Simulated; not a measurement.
# Metal on semiconductor: Si/CdCl2/Be, part 4 of 5

Is Si/CdCl2/Be a contact for electrons or for holes? The semiconductor is Si diamond(111), undoped, with its far face capped by hydrogen, and the metal is Be hcp(0001) sqrt3 x sqrt3, with CdCl2 1T layers between them (two layers in the relaxed core). After relaxation the nearest pair at the metal is Be–Cl at 3.29 Å, along the normal, too long for a bond. The common net has a side of 3.86 Å, which strains the semiconductor by -0.2 %, the layer between by +0.0 % and the metal by -1.4 %, against typed lattice constants near PBE's. The first steps treat the bulk crystals alone.

PBE+D3(BJ) DFT, plane waves, PAW files (the session's first sound run).

So far. Step 4 (Relaxing the interfaces): The largest force component on a free atom ends at 0.016 eV/Å. At one or more of this run's solves the program warned of density in the dipole ramp over its bound, where dipole, forces and levels can be off. Step 5 (The contact's transmission, atomic planes in the …): The semiconductor's channels close between -0.30 and +0.30 eV.

### Step 6. T(E) from the semiconductor into the metal, 55 atoms

Level of this step: PBE DFT, plane waves, PAW files; ballistic transmission by layer matching between semi-infinite leads.

System of this step: Si/CdCl2/Be. The cell holds 55 atoms: 12 Si, 4 Cl, 2 Cd, 36 Be and 1 H. Its edges and angles: a = 3.860 Å, b = 3.860 Å, c = 66.442 Å, α = 90.0°, β = 90.0°, γ = 120.0°. Regions: left electrode, 12 atoms (12 Si); barrier, 6 atoms (4 Cl and 2 Cd); right electrode, 36 atoms (36 Be). Vacuum lies along c.

A thicker layer between them.

The input, input.yaml:

```yaml
crystal:
  lattice:
    - [3.86, 0.0, 0.0]
    - [-1.93, 3.3428580586, 0.0]
    - [0.0, 0.0, 66.4419516557]
  atoms:
    - { symbol: Si, position: [0.0, 0.0, 0.127931221] }
    - { symbol: Si, position: [0.33333333, 0.66666667, 0.1395481325] }
    - { symbol: Si, position: [0.33333333, 0.66666667, 0.1749031141] }
    - { symbol: Si, position: [0.66666667, 0.33333333, 0.1865200257] }
    - { symbol: Si, position: [0.66666667, 0.33333333, 0.2218750072] }
    - { symbol: Si, position: [0.0, 0.0, 0.2334919188] }
    - { symbol: Si, position: [0.0, 0.0, 0.2688469004] }
    - { symbol: Si, position: [0.33333333, 0.66666667, 0.2804638119] }
    - { symbol: Si, position: [0.33333333, 0.66666667, 0.3158187935] }
    - { symbol: Si, position: [0.66666667, 0.33333333, 0.3274357051] }
    - { symbol: Si, position: [0.66666667, 0.33333333, 0.3630543135] }
    - { symbol: Si, position: [0.0, 0.0, 0.3724286637] }
    - { symbol: Cl, position: [0.0, 0.0, 0.4228271024] }
    - { symbol: Cd, position: [0.66666667, 0.33333333, 0.4448429058] }
    - { symbol: Cl, position: [0.33333333, 0.66666667, 0.4663421592] }
    - { symbol: Cl, position: [0.0, 0.0, 0.5106410127] }
    - { symbol: Cd, position: [0.66666667, 0.33333333, 0.5325087238] }
    - { symbol: Cl, position: [0.33333333, 0.66666667, 0.5539902188] }
    - { symbol: Be, position: [0.33333333, 0.66666667, 0.6035457746] }
    - { symbol: Be, position: [0.66666667, 0.33333333, 0.6040078733] }
    - { symbol: Be, position: [0.0, 0.0, 0.6039883088] }
    - { symbol: Be, position: [0.6674646, 0.0007337, 0.6310979093] }
    - { symbol: Be, position: [0.9992663, 0.6667309, 0.6310979093] }
    - { symbol: Be, position: [0.3332691, 0.3325354, 0.6310979093] }
    - { symbol: Be, position: [0.33333333, 0.66666667, 0.657794415] }
    - { symbol: Be, position: [0.66666667, 0.33333333, 0.657794415] }
    - { symbol: Be, position: [0.0, 0.0, 0.657794415] }
    - { symbol: Be, position: [0.66666667, 0.0, 0.684111133] }
    - { symbol: Be, position: [0.0, 0.66666667, 0.684111133] }
    - { symbol: Be, position: [0.33333333, 0.33333333, 0.684111133] }
    - { symbol: Be, position: [0.33333333, 0.66666667, 0.710427851] }
    - { symbol: Be, position: [0.66666667, 0.33333333, 0.710427851] }
    - { symbol: Be, position: [0.0, 0.0, 0.710427851] }
    - { symbol: Be, position: [0.66666667, 0.0, 0.736744569] }
    - { symbol: Be, position: [0.0, 0.66666667, 0.736744569] }
    - { symbol: Be, position: [0.33333333, 0.33333333, 0.736744569] }
    - { symbol: Be, position: [0.33333333, 0.66666667, 0.763061287] }
    - { symbol: Be, position: [0.66666667, 0.33333333, 0.763061287] }
    - { symbol: Be, position: [0.0, 0.0, 0.763061287] }
    - { symbol: Be, position: [0.66666667, 0.0, 0.7893780049] }
    - { symbol: Be, position: [0.0, 0.66666667, 0.7893780049] }
    - { symbol: Be, position: [0.33333333, 0.33333333, 0.7893780049] }
    - { symbol: Be, position: [0.33333333, 0.66666667, 0.8156947229] }
    - { symbol: Be, position: [0.66666667, 0.33333333, 0.8156947229] }
    - { symbol: Be, position: [0.0, 0.0, 0.8156947229] }
    - { symbol: Be, position: [0.66666667, 0.0, 0.8420114409] }
    - { symbol: Be, position: [0.0, 0.66666667, 0.8420114409] }
    - { symbol: Be, position: [0.33333333, 0.33333333, 0.8420114409] }
    - { symbol: Be, position: [0.33333333, 0.66666667, 0.8683281589] }
    - { symbol: Be, position: [0.66666667, 0.33333333, 0.8683281589] }
    - { symbol: Be, position: [0.0, 0.0, 0.8683281589] }
    - { symbol: Be, position: [0.66666667, 0.0, 0.8946448768] }
    - { symbol: Be, position: [0.0, 0.66666667, 0.8946448768] }
    - { symbol: Be, position: [0.33333333, 0.33333333, 0.8946448768] }
    - { symbol: H, position: [0.0, 0.0, 0.1053551232] }
kpoints:
  mp_grid: { grid: [8, 8, 1] }
scf:
  occupations: { method: fermi_dirac, width: 0.1 }
  max_iter: 150
hamiltonian:
  xc: pbe
efield:
  axis: 3
  dipole_correction: true
output:
  transmission:
    kmesh: [12, 12]
    e_range: [-2.5, 2.5]
    de: 0.05
    leads: [[4, 6], [36, 42]]
  dos: { projected: true, e_range: [-6, 5], de: 0.05 }
  write_potential: true
  write_density: true
  volumetric_format: npy
```

The run is started by

```bash
dft run input.yaml --threads 4 --pin off --max-ram 16384MiB --backend cpu --events-out ev --progress --plain --runs-dir out
```

Numbers of over 12 decimals in the logs are rounded to 6 here.

The program printed:

```text
[...]
Crystal: 55 atoms, lattice volume = 857.329 Å³
Basis set: ecut = 420 eV, 16843 PW (Γ)
Bands: 150, of which v1, the nominal top of the filled ones, is band 95 counted from 1 (94 counted from 0)
Symmetry: 3 space group operations
[...]
k-points: 12 of 64 (time reversal used)
[...]
SCF iter   1: F=—  HF=-31814.445699 eV  |F-HF|=—  |Δ(HF+E_count)|=         —  Δρ=4.72e-3  dr2=5.04e1  ethr=1.77e-3  p=-0.080 e·Å  D=-1.69e-2 V/Å  ΔV_dip=1.12 eV  dr2_dipole=4.44e1  V_vac-E_F(+/−)=5.24/4.17 eV  ⟨swp⟩=12.0  Hψ=13668  notcnv=0  defer=194
[...]
SCF iter  16: F=-31814.161911 eV  HF=-31814.161911 eV  |F-HF|=3.43e-8  |Δ(HF+E_count)|=   1.18e-8  Δρ=6.90e-7  dr2=3.21e-8  ethr=5.29e-11  p=-0.073 e·Å  D=-1.55e-2 V/Å  ΔV_dip=1.03 eV  dr2_dipole=5.44e-9  V_vac-E_F(+/−)=5.36/4.35 eV  ⟨swp⟩=21.6  Hψ=9403  notcnv=0
[...]
SCF 1 converged in 16 iterations: F = -31814.161911 eV  dr2 = 3.21e-8
[...]
transmission: 149 of 1456 steps passed
transmission: 293 of 1456 steps passed
[...]
transmission: 1456 of 1456 steps passed
[...]
SCF converged after 16 iterations
Free energy (F): -31814.161911 eV
[...]
Internal energy: -31813.942085 eV  (E = F + TS)
E sigma→0 (E₀):  -31814.051998 eV
Entropy (-TS):   -0.219826 eV (-3.997 meV/atom)
Fermi energy:    4.623667 eV
Dipole field:    D = -0.015508 V/Å  (p = -0.073475 e·Å, saw-weighted, corrected)
Work function:   Φ+ = 5.3619 eV (in doubt: plateau slope 1.3e-1 eV/Å)   Φ− = 4.3464 eV
[...]
--- Band table (eV; the first three rows and the last of 12) ---
  k-point 0: bands = [... 91 lower, 4.0033, 4.0033, 4.0496, 4.0496, 4.1973, 4.2127, 4.2127, 4.2631, ... 51 higher]
  k-point 1: bands = [... 91 lower, 4.2808, 4.4198, 4.6239, 4.8478, 4.9210, 5.0052, 5.1142, 5.1898, ... 51 higher]
  k-point 2: bands = [... 91 lower, 3.5458, 4.0423, 4.7407, 4.9499, 5.4803, 5.6216, 5.8551, 6.0521, ... 51 higher]
  k-point 11: bands = [... 91 lower, 4.2299, 4.4246, 4.6628, 4.7157, 5.0956, 5.1418, 5.9608, 6.0030, ... 51 higher]
--- Transmission ---
  basis      : 121 plane waves across, 56 finite elements along
  points     : 26, standing for a mesh of 12 x 12
[...]
channels       : 0.000000e0 a spin
[...]
slowest decay  : 0.0784 /Å at (0.0000, 0.0000)
[...]
channels       : 5.138889e-1 a spin
[...]
slowest decay  : 0.0424 /Å at (0.3333, 0.2500)
  junction   : crystal 0 to crystal 1, 16.30 to 49.17 Å
    transmission   : 0.000000e0 a spin
[...]
```

Run time: 5.6 min. Hardware: 4 threads of Arm Neoverse V2, shared host; peak memory 3.5 GiB; 22 min of CPU time.

The run converged, but its result is set aside: the leads' potential steps by 207 meV from one period to the next, far too much for a lead.

### Step 7. T(E) from the semiconductor into the metal, atomic planes in the barrier 9, gap between the electrodes 21.2 Å

System of this step: Si/CdCl2/Be. The cell holds 58 atoms: 12 Si, 6 Cl, 3 Cd, 36 Be and 1 H. Cell: a = 3.860 Å, b = 3.860 Å, c = 72.267 Å, α = 90.0°, β = 90.0°, γ = 120.0°. Regions: left electrode, 12 atoms (12 Si); barrier, 9 atoms (6 Cl and 3 Cd); right electrode, 36 atoms (36 Be). Vacuum lies along c.

A thicker layer between them.

The input, input.yaml:

```yaml
crystal:
  lattice:
    - [3.86, 0.0, 0.0]
    - [-1.93, 3.3428580586, 0.0]
    - [0.0, 0.0, 72.2666396922]
  atoms:
    - { symbol: Si, position: [0.0, 0.0, 0.1176199701] }
    - { symbol: Si, position: [0.33333333, 0.66666667, 0.1283005591] }
    - { symbol: Si, position: [0.33333333, 0.66666667, 0.1608059307] }
    - { symbol: Si, position: [0.66666667, 0.33333333, 0.1714865197] }
    - { symbol: Si, position: [0.66666667, 0.33333333, 0.2039918912] }
    - { symbol: Si, position: [0.0, 0.0, 0.2146724802] }
    - { symbol: Si, position: [0.0, 0.0, 0.2471778518] }
    - { symbol: Si, position: [0.33333333, 0.66666667, 0.2578584408] }
    - { symbol: Si, position: [0.33333333, 0.66666667, 0.2903638124] }
    - { symbol: Si, position: [0.66666667, 0.33333333, 0.3010444014] }
    - { symbol: Si, position: [0.66666667, 0.33333333, 0.3337921515] }
    - { symbol: Si, position: [0.0, 0.0, 0.3424109295] }
    - { symbol: Cl, position: [0.0, 0.0, 0.3887472562] }
    - { symbol: Cd, position: [0.66666667, 0.33333333, 0.4089885869] }
    - { symbol: Cl, position: [0.33333333, 0.66666667, 0.4287550013] }
    - { symbol: Cl, position: [0.0, 0.0, 0.4694833691] }
    - { symbol: Cd, position: [0.66666667, 0.33333333, 0.4895885436] }
    - { symbol: Cl, position: [0.33333333, 0.66666667, 0.5093549581] }
    - { symbol: Cl, position: [0.0, 0.0, 0.5500833259] }
    - { symbol: Cd, position: [0.66666667, 0.33333333, 0.5701885004] }
    - { symbol: Cl, position: [0.33333333, 0.66666667, 0.5899385879] }
    - { symbol: Be, position: [0.33333333, 0.66666667, 0.635499968] }
    - { symbol: Be, position: [0.66666667, 0.33333333, 0.6359248216] }
    - { symbol: Be, position: [0.0, 0.0, 0.635906834] }
    - { symbol: Be, position: [0.6674646, 0.0007337, 0.6608314019] }
    - { symbol: Be, position: [0.9992663, 0.6667309, 0.6608314019] }
    - { symbol: Be, position: [0.3332691, 0.3325354, 0.6608314019] }
    - { symbol: Be, position: [0.33333333, 0.66666667, 0.6853761704] }
    - { symbol: Be, position: [0.66666667, 0.33333333, 0.6853761704] }
    - { symbol: Be, position: [0.0, 0.0, 0.6853761704] }
    - { symbol: Be, position: [0.66666667, 0.0, 0.7095717621] }
    - { symbol: Be, position: [0.0, 0.66666667, 0.7095717621] }
    - { symbol: Be, position: [0.33333333, 0.33333333, 0.7095717621] }
    - { symbol: Be, position: [0.33333333, 0.66666667, 0.7337673537] }
    - { symbol: Be, position: [0.66666667, 0.33333333, 0.7337673537] }
    - { symbol: Be, position: [0.0, 0.0, 0.7337673537] }
    - { symbol: Be, position: [0.66666667, 0.0, 0.7579629453] }
    - { symbol: Be, position: [0.0, 0.66666667, 0.7579629453] }
    - { symbol: Be, position: [0.33333333, 0.33333333, 0.7579629453] }
    - { symbol: Be, position: [0.33333333, 0.66666667, 0.782158537] }
    - { symbol: Be, position: [0.66666667, 0.33333333, 0.782158537] }
    - { symbol: Be, position: [0.0, 0.0, 0.782158537] }
    - { symbol: Be, position: [0.66666667, 0.0, 0.8063541286] }
    - { symbol: Be, position: [0.0, 0.66666667, 0.8063541286] }
    - { symbol: Be, position: [0.33333333, 0.33333333, 0.8063541286] }
    - { symbol: Be, position: [0.33333333, 0.66666667, 0.8305497203] }
    - { symbol: Be, position: [0.66666667, 0.33333333, 0.8305497203] }
    - { symbol: Be, position: [0.0, 0.0, 0.8305497203] }
    - { symbol: Be, position: [0.66666667, 0.0, 0.8547453119] }
    - { symbol: Be, position: [0.0, 0.66666667, 0.8547453119] }
    - { symbol: Be, position: [0.33333333, 0.33333333, 0.8547453119] }
    - { symbol: Be, position: [0.33333333, 0.66666667, 0.8789409036] }
    - { symbol: Be, position: [0.66666667, 0.33333333, 0.8789409036] }
    - { symbol: Be, position: [0.0, 0.0, 0.8789409036] }
    - { symbol: Be, position: [0.66666667, 0.0, 0.9031364952] }
    - { symbol: Be, position: [0.0, 0.66666667, 0.9031364952] }
    - { symbol: Be, position: [0.33333333, 0.33333333, 0.9031364952] }
    - { symbol: H, position: [0.0, 0.0, 0.0968635048] }
kpoints:
  mp_grid: { grid: [8, 8, 1] }
scf:
  occupations: { method: fermi_dirac, width: 0.1 }
  max_iter: 150
hamiltonian:
  xc: pbe
efield:
  axis: 3
  dipole_correction: true
output:
  transmission:
    kmesh: [12, 12]
    e_range: [-2.5, 2.5]
    de: 0.05
    leads: [[4, 6], [39, 45]]
  dos: { projected: true, e_range: [-6, 5], de: 0.05 }
  write_potential: true
  write_density: true
  volumetric_format: npy
```

The program printed:

```text
[...]
Crystal: 58 atoms, lattice volume = 932.488 Å³
Basis set: ecut = 420 eV, 18337 PW (Γ)
Bands: 170, of which v1, the nominal top of the filled ones, is band 112 counted from 1 (111 counted from 0)
Symmetry: 3 space group operations
[...]
k-points: 12 of 64 (time reversal used)
[...]
points     : 26, standing for a mesh of 12 x 12
[...]
channels       : 0.000000e0 a spin
[...]
slowest decay  : 0.0782 /Å at (0.0000, 0.0000)
[...]
channels       : 5.138889e-1 a spin
[...]
slowest decay  : 0.0424 /Å at (0.3333, 0.2500)
  junction   : crystal 0 to crystal 1, 16.30 to 54.56 Å
    transmission   : 0.000000e0 a spin
[...]
[key lines of the parts left out:]
SCF converged after 16 iterations
Free energy (F): -42230.883563 eV
Fermi energy:    4.808998 eV
Dipole field:    D = -0.014194 V/Å  (p = -0.073144 e·Å, saw-weighted, corrected)
Work function:   Φ+ = 5.3348 eV (in doubt: plateau slope 3.2e-1 eV/Å)   Φ− = 4.3473 eV
```

The job ended after 6.7 min (4 threads; peak memory 4.2 GiB).

Side by side:

| quantity | unsound run | this run | difference |
| --- | --- | --- | --- |
| Fermi energy (eV) | 4.6237 | 4.8090 | -0.185 |
| potential step in the lower lead (meV) | 3.3 | 3.5 | -0.200 |
| potential step in the upper lead (meV) | 206.9 | 92.8 | 114 |

One result that differs is the potential step in the upper lead, 207 meV against 92.8 meV.

One spin. The transmission, zone mean by energy, zero at the Fermi level:

| energy (eV) | transmission, zone mean |
| --- | --- |
| -2.50 | 1.5e-7 |
| -2.35 | 9.0e-8 |
| -2.25 | 4.6e-4 |
| -2.10 | 1.7e-8 |
| -1.95 | 7.5e-9 |
| -1.80 | 4.1e-9 |
| -1.70 | 2.3e-9 |
| -1.55 | 4.2e-9 |
| -1.40 | 3.6e-9 |
| -1.30 | 1.4e-9 |
| -1.15 | 6.2e-10 |
| -1.00 | 7.0e-10 |
| -0.90 | 6.2e-10 |
| -0.75 | 8.4e-10 |
| -0.60 | 1.2e-9 |
| -0.45 | 2.2e-9 |
| -0.35 | 3.1e-19 |
| -0.20 | 0 |
| -0.05 | 0 |
| 0.00 | 0 |
| 0.05 | 0 |
| 0.20 | 0 |
| 0.35 | 0 |
| 0.45 | 2.3e-9 |
| 0.60 | 7.2e-9 |
| 0.75 | 1.9e-8 |
| 0.90 | 4.6e-8 |
| 1.00 | 6.7e-8 |
| 1.15 | 2.1e-7 |
| 1.30 | 1.1e-6 |
| 1.40 | 9.5e-5 |
| 1.55 | 3.3e-4 |
| 1.70 | 0.0366 |
| 1.80 | 0.00137 |
| 1.90 | 0.0173 |
| 1.95 | 0.00144 |
| 2.10 | 5.4e-4 |
| 2.25 | 3.1e-4 |
| 2.35 | 1.6e-4 |
| 2.50 | 3.8e-6 |

The semiconductor's channels close between -0.30 and +0.30 eV. In the worse lead the potential repeats within 93 meV, which the program flags as too much for a lead, so the metal lead, which has this step, is on the short side. At one or more of this run's solves the program warned of density in the dipole ramp over its bound, where dipole, forces and levels can be off.

(Continued in part 5 of 5.)

[Logs are printed without paths, hosts, clocks, repeated set-up lines and the standing remarks that a program may print on its own settings, such as how far it seeks lower states.]

[Hosts, paths, dates, database ids (printed as entryN), source tags and the programs' standing remarks are cut or masked in the printed files.]
